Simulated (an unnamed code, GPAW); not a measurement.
## CN/Ni(111): converging a work function

Wanted: a convergence study on the slab CN/Ni(111).

Main program and level: GPAW 26.7.0 and the unnamed code; unnamed-code plane waves; slab in vacuum with a dipole correction, relaxation, in the first sound run; inputs show where later runs differ.

## 1. Starting point

The cell holds 6 atoms: 4 Ni, 1 C and 1 N. Cell: a = 2.489 Å, b = 2.489 Å, c = 25.277 Å, α = 90.0°, β = 90.0°, γ = 60.0°. Vacuum lies along c.

Structure file:

```
Ni C N
1.0
     2.48902    0.00000    0.00000
     1.24451    2.15555    0.00000
     0.00000    0.00000   25.27682
Ni C N
4 1 1
Direct
  0.00000 0.00000 0.31650
  0.33333 0.33333 0.39690
  0.66667 0.66667 0.47730
  0.00000 0.00000 0.55770
  0.00000 0.00000 0.63682
  0.00000 0.00000 0.68350
```

## 2. Relaxation

The atoms are relaxed first, since the surface dipole, and with it the work function, follows the positions of the outer layers. The lowest 3 atoms are held at bulk positions and keep their forces.

Input file input.yaml:

```yaml
crystal:
  lattice:
    - [2.4890158698, 0.0, 0.0]
    - [1.2445079349, 2.1555509736, 0.0]
    - [0.0, 0.0, 25.2768188426]
  atoms:
    - { symbol: Ni, position: [0.0, 0.0, 0.316495523], spin: 0.7 }
    - { symbol: Ni, position: [0.3333333333, 0.3333333333, 0.3968961842], spin: 0.7 }
    - { symbol: Ni, position: [0.6666666667, 0.6666666667, 0.4772968454], spin: 0.7 }
    - { symbol: Ni, position: [0.0, 0.0, 0.5576975066], spin: 0.7 }
    - { symbol: C, position: [0.0, 0.0, 0.6368213873] }
    - { symbol: "N", position: [0.0, 0.0, 0.683504477] }
magnetization:
  spin_polarized: true
kpoints:
  mp_grid: { grid: [14, 14, 1] }
hamiltonian:
  xc: pbe
scf:
  occupations: { method: fermi_dirac, width: 0.1 }
efield:
  axis: 3
  dipole_correction: true
  ramp_width: 0.05
relax:
  f_tol: 0.02
  max_steps: 60
  constraints: [{ sites: [0, 1, 2] }]
output:
  write_potential: true
  write_density: true
  volumetric_format: npy
```

Run with:

```console
dft run input.yaml --threads 2 --pin off --max-ram 4096MiB --backend cpu --events-out ev --progress --plain --runs-dir out
```

Numbers of over 12 decimals in the logs are rounded to 6 here.

Log:

```text
Engine: dft, x86_64-unknown-linux-gnu
Pseudopotentials: kind: paw
Pseudopotential: Ni, paw, valence charge 18, recommended cutoff 420 eV (normal), Ni.paw
Pseudopotential: C, paw, valence charge 4, recommended cutoff 420 eV (normal), C.paw
Pseudopotential: N, paw, valence charge 5, recommended cutoff 420 eV (normal), N.paw
Functional definition: PBE
  parameter kappa = 0.804
  parameter beta = 0.066725
  exchange = pbe_x(kappa = kappa, mu = beta*pi^2/3)
  correlation = pbe_c(beta = beta)
Crystal: 6 atoms, lattice volume = 135.615 Å³
Basis set: ecut = 420 eV, 2551 PW (Γ), exchange–correlation on 36×36×360 points (8 copies of the dense FFT grid, shifted against one another)
Bands: 51, of which v1, the nominal top of the filled ones, is band 41 counted from 1 (40 counted from 0)
Symmetry: 6 space group operations
k-points: 24 of 196 (time reversal used)
Non-local potential: Ni, projectors of the file, l = 0: 3, l = 1: 2, l = 2: 3, l = 3: 1
Non-local potential: C, projectors of the file, l = 0: 2, l = 1: 2, l = 2: 1
Non-local potential: N, projectors of the file, l = 0: 2, l = 1: 2, l = 2: 1
PAW form: soft (Blöchl's): semilocal exchange-correlation on the pseudo side does not see the compensation charge
PAW one-centre angular grid: Ni, 590 points (default); XC on 64 Gauss nodes
PAW one-centre angular grid: C, 110 points (default); XC on 64 Gauss nodes
PAW one-centre angular grid: N, 110 points (default); XC on 64 Gauss nodes
Initial density: superposition of atomic densities (neutral atoms: chi_scale 0, normalization atom)
Starting moments: Σ|m| = 2.8 μB on 4 of 6 sites
Initial wavefunctions: pseudopotential atomic-orbital guess
Functional: x = pbe(κ = 0.804, μ = 0.219515), c = pbe(β = 0.066725)
SCF iter   1: F=—  HF=-23988.636702 eV  |F-HF|=—  |Δ(HF+E_count)|=         —  Δρ=5.38e-2 (↑3.62e-2 ↓5.38e-2)  dr2=3.18e1  dr2_m=3.63e-1  M=3.088 μB ∫|m|=3.233 μB  β_m=1.00  ethr=3.10e-3  p=0.000 e·Å  D=7.28e-7 V/Å  ΔV_dip=-0.00 eV  dr2_dipole=1.62e1  V_vac-E_F(+/−)=7.76/7.76 eV  ⟨swp⟩=10.0  Hψ=11773  notcnv=0  defer=50
Mixer restart at iter 1: flushing history
efield: sawtooth ramp at fractional position 0.9750 (placed from the atoms, in the widest stretch of the axis that holds none; the zero of the levels goes with the place), width 0.0500; the density the first Hamiltonian is built on has a dipole p = 0.000 e·Å; the dipole correction subtracts the counter field D = 7.28e-7 V/Å, which shifts the + side's vacuum level by -0.00 eV against the − side's; the planar-averaged density in the ramp window peaks in size at 9.2e-6 e/Å³
preconditioner: auto → LDOS  [metal: Δε(μ)=0.002 eV  Ē_g=8.133 eV  σ=0.100 eV  W_gap=0.01  n_scr=20 (ndim 8)  ℏωp=22.3 eV  f_vac=0.518  D(μ)=7.97/eV (n_scr^D=92)]
spin=Collinear: LDOS preconditioning applied to the charge; magnetization (m = ρ↑ − ρ↓) channel mixes plain (no charge-response kernel on spin).
SCF iter   2: F=—  HF=-23987.030010 eV  |F-HF|=—  |Δ(HF+E_count)|=    1.61e0  Δρ=2.09e-2 (↑2.09e-2 ↓2.08e-2)  dr2=4.94e0  dr2_m=3.18e-3  M=2.973 μB ∫|m|=3.263 μB  β_m=0.34  ethr=3.10e-3  p=-0.085 e·Å  D=-1.14e-1 V/Å  ΔV_dip=2.88 eV  dr2_dipole=1.79e0  V_vac-E_F(+/−)=9.47/6.59 eV  ⟨swp⟩=2.9  Hψ=4500  notcnv=0  defer=87
density mixer auto → msr1: a metal under ldos (density of states about μ 3.16 of a free-electron gas's, 20 screened modes)
SCF iter   3: F=—  HF=-23988.038176 eV  |F-HF|=—  |Δ(HF+E_count)|=    1.01e0  Δρ=1.59e-2 (↑1.41e-2 ↓1.59e-2)  dr2=1.67e0  dr2_m=5.30e-2  M=2.805 μB ∫|m|=3.168 μB  β_m=0.55  ethr=3.10e-3  p=-0.110 e·Å  D=-1.46e-1 V/Å  ΔV_dip=3.69 eV  dr2_dipole=3.48e-1  V_vac-E_F(+/−)=9.43/5.73 eV  ⟨swp⟩=2.1  Hψ=3550  notcnv=0  defer=92
SCF iter   4: F=—  HF=-23989.025723 eV  |F-HF|=—  |Δ(HF+E_count)|=   9.88e-1  Δρ=1.79e-2 (↑1.53e-2 ↓1.79e-2)  dr2=3.17e0  dr2_m=6.52e-3  M=2.792 μB ∫|m|=3.151 μB  β_m=0.41  ethr=2.06e-3  p=-0.095 e·Å  D=-1.27e-1 V/Å  ΔV_dip=3.20 eV  dr2_dipole=9.41e-1  V_vac-E_F(+/−)=8.78/5.58 eV  ⟨swp⟩=2.3  Hψ=3986  notcnv=0  defer=92
SCF iter   5: F=—  HF=-23989.213511 eV  |F-HF|=—  |Δ(HF+E_count)|=   1.88e-1  Δρ=7.18e-3 (↑7.03e-3 ↓7.18e-3)  dr2=4.39e0  dr2_m=6.40e-3  M=2.770 μB ∫|m|=3.125 μB  β_m=0.41  ethr=2.06e-3  p=-0.087 e·Å  D=-1.16e-1 V/Å  ΔV_dip=2.94 eV  dr2_dipole=2.21e0  V_vac-E_F(+/−)=8.46/5.51 eV  ⟨swp⟩=2.3  Hψ=4130  notcnv=0  defer=106
SCF iter   6: F=—  HF=-23989.187033 eV  |F-HF|=—  |Δ(HF+E_count)|=   2.65e-2  Δρ=4.57e-3 (↑4.57e-3 ↓4.24e-3)  dr2=1.47e0  dr2_m=5.67e-3  M=2.696 μB ∫|m|=3.070 μB  β_m=0.49  ethr=2.06e-3  p=-0.095 e·Å  D=-1.27e-1 V/Å  ΔV_dip=3.21 eV  dr2_dipole=7.65e-1  V_vac-E_F(+/−)=8.57/5.36 eV  ⟨swp⟩=1.1  Hψ=2453  notcnv=0  defer=106
SCF iter   7: F=—  HF=-23989.232695 eV  |F-HF|=—  |Δ(HF+E_count)|=         —  Δρ=1.26e-2 (↑1.05e-2 ↓1.26e-2)  dr2=6.85e-1  dr2_m=1.59e-1  M=2.144 μB ∫|m|=2.525 μB  β_m=0.49  ethr=1.82e-3  p=-0.118 e·Å  D=-1.57e-1 V/Å  ΔV_dip=3.96 eV  dr2_dipole=3.33e-1  V_vac-E_F(+/−)=8.98/5.01 eV  ⟨swp⟩=2.1  Hψ=2990  notcnv=0  defer=105
SCF iter   8: F=—  HF=-23989.219014 eV  |F-HF|=—  |Δ(HF+E_count)|=   1.37e-2  Δρ=6.38e-3 (↑6.38e-3 ↓6.32e-3)  dr2=4.11e-1  dr2_m=4.17e-2  M=2.082 μB ∫|m|=2.442 μB  β_m=0.74  ethr=8.45e-4  p=-0.118 e·Å  D=-1.57e-1 V/Å  ΔV_dip=3.97 eV  dr2_dipole=1.90e-1  V_vac-E_F(+/−)=8.95/4.98 eV  ⟨swp⟩=2.2  Hψ=3252  notcnv=0  defer=97
SCF iter   9: F=—  HF=-23989.210018 eV  |F-HF|=—  |Δ(HF+E_count)|=   9.00e-3  Δρ=2.13e-3 (↑2.13e-3 ↓2.11e-3)  dr2=2.10e-2  dr2_m=3.55e-3  M=2.106 μB ∫|m|=2.443 μB  β_m=0.74  ethr=5.08e-4  p=-0.109 e·Å  D=-1.46e-1 V/Å  ΔV_dip=3.68 eV  dr2_dipole=2.32e-3  V_vac-E_F(+/−)=8.76/5.07 eV  ⟨swp⟩=2.0  Hψ=3340  notcnv=0  defer=97
SCF iter  10: F=—  HF=-23989.209254 eV  |F-HF|=—  |Δ(HF+E_count)|=   7.64e-4  Δρ=1.32e-3 (↑1.32e-3 ↓1.19e-3)  dr2=1.62e-2  dr2_m=1.19e-3  M=2.084 μB ∫|m|=2.410 μB  β_m=0.70  ethr=2.59e-5  p=-0.110 e·Å  D=-1.47e-1 V/Å  ΔV_dip=3.73 eV  dr2_dipole=7.31e-3  V_vac-E_F(+/−)=8.75/5.02 eV  ⟨swp⟩=2.0  Hψ=3985  notcnv=0  defer=97
SCF iter  11: F=—  HF=-23989.209020 eV  |F-HF|=—  |Δ(HF+E_count)|=   2.34e-4  Δρ=9.75e-4 (↑5.63e-4 ↓9.75e-4)  dr2=2.23e-3  dr2_m=1.75e-4  M=2.085 μB ∫|m|=2.407 μB  β_m=0.60  ethr=2.00e-5  p=-0.109 e·Å  D=-1.46e-1 V/Å  ΔV_dip=3.68 eV  dr2_dipole=3.07e-4  V_vac-E_F(+/−)=8.74/5.06 eV  ⟨swp⟩=2.1  Hψ=3518  notcnv=0  defer=97
[...]
SCF iter   7: F=—  HF=-23989.375049 eV  |F-HF|=—  |Δ(HF+E_count)|=   1.04e-5  Δρ=1.29e-4 (↑1.12e-4 ↓1.29e-4)  dr2=6.60e-5  dr2_m=7.81e-7  M=1.801 μB ∫|m|=2.092 μB  β_m=0.47  ethr=1.23e-7  p=-0.109 e·Å  D=-1.45e-1 V/Å  ΔV_dip=3.67 eV  dr2_dipole=7.34e-6  V_vac-E_F(+/−)=8.75/5.08 eV  ⟨swp⟩=12.0  Hψ=25401  notcnv=0
SCF iter   8: F=-23989.375057 eV  HF=-23989.375068 eV  |F-HF|=1.10e-5  |Δ(HF+E_count)|=   1.94e-5  Δρ=6.82e-5 (↑4.53e-5 ↓6.82e-5)  dr2=1.83e-5  dr2_m=3.84e-7  M=1.801 μB ∫|m|=2.092 μB  ethr=8.15e-8  p=-0.109 e·Å  D=-1.45e-1 V/Å  ΔV_dip=3.67 eV  dr2_dipole=4.27e-6  V_vac-E_F(+/−)=8.75/5.08 eV  ⟨swp⟩=12.6  Hψ=24287  notcnv=0
SCF 3 converged in 8 iterations: F = -23989.375057 eV  dr2 = 1.83e-5
relax step   3: F+E_penalty+E_count = -23989.37505730 eV  Δ(F+E_penalty+E_count) = -2.924e-2 eV  max|allowed force component| = 1.426e0 eV/Å  Δτ_max = 0.1808 Å  (8 SCF iters, dr2 threshold 1.00e-4 eV, accepted)
[...]
relax step   4: F+E_penalty+E_count = -23989.43163657 eV  Δ(F+E_penalty+E_count) = -5.658e-2 eV  max|allowed force component| = 2.972e-1 eV/Å  Δτ_max = 0.1179 Å  (9 SCF iters, dr2 threshold 1.00e-4 eV, accepted)
[...]
relax step   5: F+E_penalty+E_count = -23989.43337994 eV  Δ(F+E_penalty+E_count) = -1.743e-3 eV  max|allowed force component| = 8.881e-2 eV/Å  Δτ_max = 0.0265 Å  (9 SCF iters, dr2 threshold 5.52e-6 eV, accepted)
[...]
relax step   6: F+E_penalty+E_count = -23989.43344025 eV  Δ(F+E_penalty+E_count) = -6.031e-5 eV  max|allowed force component| = 5.198e-4 eV/Å  Δτ_max = 0.0015 Å  (9 SCF iters, dr2 threshold 4.93e-7 eV, accepted)
iter 1 solved again at ethr=9.53e-12 eV; its pass at ethr=3.10e-3 eV (dr2=7.72e-9 eV) is discarded
SCF iter   1: F=—  HF=-23989.433441 eV  |F-HF|=—  |Δ(HF+E_count)|=         —  Δρ=1.50e-6 (↑1.50e-6 ↓1.43e-6)  dr2=7.72e-9  dr2_m=2.67e-10  M=1.843 μB ∫|m|=2.142 μB  β_m=1.00  ethr=9.53e-12  p=-0.108 e·Å  D=-1.44e-1 V/Å  ΔV_dip=3.63 eV  dr2_dipole=2.19e-10  V_vac-E_F(+/−)=8.71/5.08 eV  ⟨swp⟩=1.4  Hψ=6211  notcnv=0  defer=94
efield: sawtooth ramp at fractional position 0.9750 (handed on by an earlier solve), width 0.0500; the density the first Hamiltonian is built on has a dipole p = -0.108 e·Å; the dipole correction subtracts the counter field D = -1.44e-1 V/Å, which shifts the + side's vacuum level by +3.63 eV against the − side's; the planar-averaged density in the ramp window peaks in size at 1.2e-5 e/Å³
preconditioner: auto → LDOS  [metal: Δε(μ)=0.005 eV  Ē_g=8.192 eV  σ=0.100 eV  W_gap=0.01  n_scr=14 (ndim 8)  ℏωp=22.3 eV  f_vac=0.531  D(μ)=7.55/eV (n_scr^D=90)]
spin=Collinear: LDOS preconditioning applied to the charge; magnetization (m = ρ↑ − ρ↓) channel mixes plain (no charge-response kernel on spin).
SCF iter   2: F=—  HF=-23989.433441 eV  |F-HF|=—  |Δ(HF+E_count)|=   1.43e-8  Δρ=3.60e-6 (↑1.64e-6 ↓3.60e-6)  dr2=1.13e-7  dr2_m=1.85e-9  M=1.843 μB ∫|m|=2.142 μB  β_m=0.31  ethr=9.53e-12  p=-0.108 e·Å  D=-1.44e-1 V/Å  ΔV_dip=3.63 eV  dr2_dipole=4.23e-8  V_vac-E_F(+/−)=8.71/5.08 eV  ⟨swp⟩=2.0  Hψ=3526  notcnv=0  defer=94
density mixer auto → msr1: a metal under ldos (density of states about μ 2.97 of a free-electron gas's, 20 screened modes)
SCF iter   3: F=-23989.433440 eV  HF=-23989.433441 eV  |F-HF|=7.22e-8  |Δ(HF+E_count)|=   3.74e-9  Δρ=3.02e-6 (↑1.39e-6 ↓3.02e-6)  dr2=6.38e-8  dr2_m=1.35e-9  M=1.843 μB ∫|m|=2.142 μB  ethr=9.53e-12  p=-0.108 e·Å  D=-1.44e-1 V/Å  ΔV_dip=3.63 eV  dr2_dipole=2.25e-8  V_vac-E_F(+/−)=8.71/5.08 eV  ⟨swp⟩=7.2  Hψ=14767  notcnv=0
SCF 7 converged in 3 iterations: F = -23989.433440 eV  dr2 = 6.38e-8
relax step   7: F+E_penalty+E_count = -23989.43344048 eV  Δ(F+E_penalty+E_count) = -2.310e-7 eV  max|allowed force component| = 3.338e-4 eV/Å  Δτ_max = 0.0000 Å  (3 SCF iters, accepted)
NSCF: frozen V_eff on 24 k-points
the band table was solved once a step of the walk had ended and its energy, with any forces and stress, was formed, with the checks that follow a solve (14590 applications of the Hamiltonian). They found nothing against the state; the energy, forces and stress were not computed again (output.eigenvalues in the input reference)
WARN: The output density's exchange-correlation potential varies sharply where the density is thin. Do not read a vacuum level from v_tot or v_xc, or from such a field of the output density. On a cell that repeats whose density bears no net charge and no dipole along the vacuum's axis use v_es (v_loc + v_h of the components); under efield.dipole_correction with no amplitude use v_es + v_field, which holds any externa [...]
SCF converged after 3 iterations
Magnetization: 1.8432 μB (41.4216 up, 39.5784 down)
Absolute magnetization: 2.1442 μB (∫|ρ↑−ρ↓|, with the PAW one-centre terms)
Spin contamination: 0.0855 ħ² per cell (⟨S²⟩ above its minimum at these occupations)
Per-site moments (μB) at R_I (Å): [(0.723786, 1.026719), (0.705094, 1.026719), (0.460306, 1.026719), (0.080354, 0.740621), (-0.00190708, 0.491819), (-0.000777751, 0.491819)]
Free energy (F): -23989.433440 eV
Harris-Foulkes:  -23989.433441 eV  (|F-HF|=7.22e-8)
Internal energy: -23989.188409 eV  (E = F + TS)
E sigma→0 (E₀):  -23989.310925 eV
Entropy (-TS):   -0.245032 eV (-40.839 meV/atom)
Fermi energy:    2.666274 eV
Dipole field:    D = -0.143498 V/Å  (p = -0.107546 e·Å, saw-weighted, corrected)
Work function:   Φ+ = 8.7109 eV   Φ− = 5.0837 eV
Levels:          The Fermi level and band energies are counted from a zero that moves with the ramp; work functions are not
--- Per-component energies (eV) ---
  E_band       = -2288.349174
  E_kinetic    = 1342.515591
  E_local      = -194157.438642  (includes V_loc(G=0)·N_el)
  E_nonlocal   = 2618.917258
  E_hartree    = 95306.519948
  E_xc         = -443.610627
  E_vxc        = -568.099466  (∫ρ·V_xc dr)
  E_paw        = -6744.741973  (= ΣΔE_a)
  E_vpaw       = -2125.942970  (= ΣTr[D̂ρ^β])
  E_aug_tail   = 0.002161  (compensation charges beyond the density's cutoff)
  E_efield     = 0.007716  (sawtooth field / dipole correction)
  E_vefield    = -11.246721  (∫n·V_field dr)
  E_ewald      = 78088.640159
  E_smearing   = -0.245032  (= −TS)
  E_closure    = 0.000000  (closes the sum)
  Σ components = -23989.433440   (vs F -23989.433440, Δ=0.00e0)
--- Forces (eV/Å), atoms counted from 1 ---
  atom   1  Ni     0.00000000    -0.00000000     0.14018619
  atom   2  Ni     0.00000000    -0.00000000    -0.13047275
  atom   3  Ni    -0.00000000     0.00000000    -0.00961809
  atom   4  Ni     0.00000000    -0.00000000    -0.00033380
  atom   5  C      0.00000000     0.00000000     0.00003716
  atom   6  N     -0.00000000     0.00000000     0.00018625
  max |Σ_I F_I| component: 1.50e-5 eV/Å
--- Band table (eV; the first three rows and the last of 48) ---
  k-point 0 ↑: bands = [... 37 lower, 1.4463, 1.7796, 1.7796, 2.0422, 2.0422, 2.4982, 3.3882, 3.3882, ... 6 higher]
  k-point 1 ↑: bands = [... 37 lower, 1.4516, 1.5685, 1.7829, 2.0456, 2.0627, 3.0351, 3.1359, 3.3108, ... 6 higher]
  k-point 2 ↑: bands = [... 37 lower, 1.4356, 1.5946, 1.7846, 2.0541, 2.2264, 2.5326, 3.1067, 4.0633, ... 6 higher]
  k-point 23 ↓: bands = [... 37 lower, 2.6022, 2.6627, 2.7678, 3.4549, 5.4449, 6.4888, 7.0916, 7.5464, ... 6 higher]
--- Relaxed structure (7 steps of the walk, 7 accepted, 0 SCFs on fresh bases) ---
  F+E_penalty+E_count = -23989.43344048 eV   max|allowed force component| = 3.338e-4 eV/Å
  atoms:
    - { symbol: Ni, position: [0.0, 0.0, 0.316495523] }
    - { symbol: Ni, position: [0.333333, 0.333333, 0.3968961842] }
    - { symbol: Ni, position: [0.666667, 0.666667, 0.4772968454] }
    - { symbol: Ni, position: [0, 0, 0.558798] }
    - { symbol: C, position: [0, 0, 0.629829] }
    - { symbol: N, position: [0, 0, 0.676998] }
```

The job ended after 2.2 min (2 threads of AMD EPYC 7R32 (Zen 2), shared host; peak memory 0.7 GiB; 4.2 min of CPU time).

Relaxation path:

| step | energy less that of the first step (eV) | largest force component (eV/Å) |
| --- | --- | --- |
| 1 | 0.0000 | 2.4688 |
| 2 | -0.1373 | 1.5125 |
| 3 | -0.1666 | 1.4257 |
| 4 | -0.2231 | 0.2972 |
| 5 | -0.2249 | 0.0888 |
| 6 | -0.2249 | 0.0005 |
| 7 | -0.2249 | 0.0003 |

Forces are held to the 6 operations that the run works with; a distortion that breaks them can't arise in this run.

The atoms that moved most (Å):

| atom | dx | dy | dz | length |
| --- | --- | --- | --- | --- |
| C5 | 0.000 | 0.000 | -0.177 | 0.177 |
| N6 | 0.000 | 0.000 | -0.164 | 0.164 |
| Ni4 | 0.000 | 0.000 | 0.028 | 0.028 |

The relaxed structure:

```cif
data_structure
_symmetry_space_group_name_H-M 'P 1'
_symmetry_Int_Tables_number 1
_cell_length_a 2.4890
_cell_length_b 2.4890
_cell_length_c 25.2768
_cell_angle_alpha 90.000
_cell_angle_beta 90.000
_cell_angle_gamma 60.000
_cell_volume 135.62
loop_
_atom_site_label
_atom_site_type_symbol
_atom_site_fract_x
_atom_site_fract_y
_atom_site_fract_z
_atom_site_occupancy
Ni1 Ni 0.00000 0.00000 0.31650 1
Ni2 Ni 0.33333 0.33333 0.39690 1
Ni3 Ni 0.66667 0.66667 0.47730 1
Ni4 Ni 0.00000 0.00000 0.55880 1
C5 C 0.00000 0.00000 0.62983 1
N6 N 0.00000 0.00000 0.67700 1
```

This step gave:

| Item | Value |
| --- | --- |
| free energy | -23989.4334 eV |
| smearing term TS | 0.2450 eV |
| magnetization | 1.843 μB |
| absolute magnetization | 2.144 μB |
| site moments | 0.7238, 0.7051, 0.4603, 0.08035, -0.001907, -7.78e-4 μB |
| symmetry operations | 6 |
| upper work function | 8.711 eV |
| lower work function | 5.084 eV |
| dipole along the normal | -0.1075 e·Å |
| dipole field | -0.1435 V/Å |
| vacuum level above | 11.38 eV |
| vacuum level below | 7.750 eV |

The electrostatic potential energy of an electron (with the applied field's), less the Fermi level, planar mean oscillates, so the rows of the table below give means over windows of 1 Å about each position, cut where the curve ends. Its maxima inside the range that stand out by 2 % of the span (Å: eV): 9.0: -0.250, 11.1: -0.332, 13.1: -0.211, 15.2: 0.326, 16.6: -2.51, 22.0: 8.71. Its minima: 8.0: -20.7, 10.0: -20.6, 12.1: -20.7, 14.2: -20.6, 15.9: -12.2, 17.1: -9.22.

Table of electrostatic potential energy of an electron (with the applied field's), less the Fermi level, planar mean by z; means over each step:

| z (Å) | electrostatic potential energy of an electron (with the applied field's), less the Fermi level, planar mean (eV) |
| --- | --- |
| 0 | 6.16 |
| 1 | 5.12 |
| 2 | 5.08 |
| 3 | 5.08 |
| 4 | 5.08 |
| 5 | 5.06 |
| 6 | 4.74 |
| 7 | -0.152 |
| 8 | -16.7 |
| 9 | -3.82 |
| 10 | -16.9 |
| 11 | -3.87 |
| 12 | -16.7 |
| 13 | -3.76 |
| 14 | -16.4 |
| 15 | -4.03 |
| 16 | -8.25 |
| 17 | -6.08 |
| 18 | 5.91 |
| 19 | 8.66 |
| 20 | 8.71 |
| 21 | 8.71 |
| 22 | 8.71 |
| 23 | 8.71 |
| 24 | 8.71 |
| 25 | 8.16 |

The valence density, planar mean (density) oscillates, so the rows of the table below give means over windows of 2.11 Å about each position, cut where the curve ends. Its maxima inside the range that stand out by 2 % of the span (Å: e/Å³): 8.0: 4.54, 10.0: 4.42, 12.1: 4.55, 14.2: 4.43, 17.1: 0.826. Its minima: 9.0: 0.290, 11.1: 0.292, 13.1: 0.279, 15.0: 0.338.

The valence density, planar mean by z; means over each step:

| z (Å) | density (e/Å³) | rho spin (e/Å³) |
| --- | --- | --- |
| 3.17 | 1.7e-5 | -2.4e-6 |
| 5.28 | 0.00418 | -2.0e-4 |
| 7.39 | 1.43 | 0.0584 |
| 9.50 | 1.63 | 0.0600 |
| 11.61 | 1.62 | 0.0391 |
| 13.72 | 1.60 | 0.00636 |
| 15.83 | 0.544 | -6.5e-4 |
| 17.94 | 0.320 | -2.1e-4 |
| 20.05 | 3.3e-4 | -2.7e-7 |

Site moment by atom:

| atom | site moment (μB) |
| --- | --- |
| Ni1 | 0.724 |
| Ni2 | 0.705 |
| Ni3 | 0.460 |
| Ni4 | 0.080 |
| C5 | -0.002 |
| N6 | -0.001 |

The relaxation lowered the energy of the cell by 0.225 eV.

[end of part 1 of 3]

[Logs are printed without paths, hosts, clocks, repeated set-up lines and the standing remarks that a program may print on its own settings, such as how far it seeks lower states.]

[Hosts, paths, dates, database ids (printed as entryN), source tags and the programs' standing remarks are cut or masked in the printed files.]
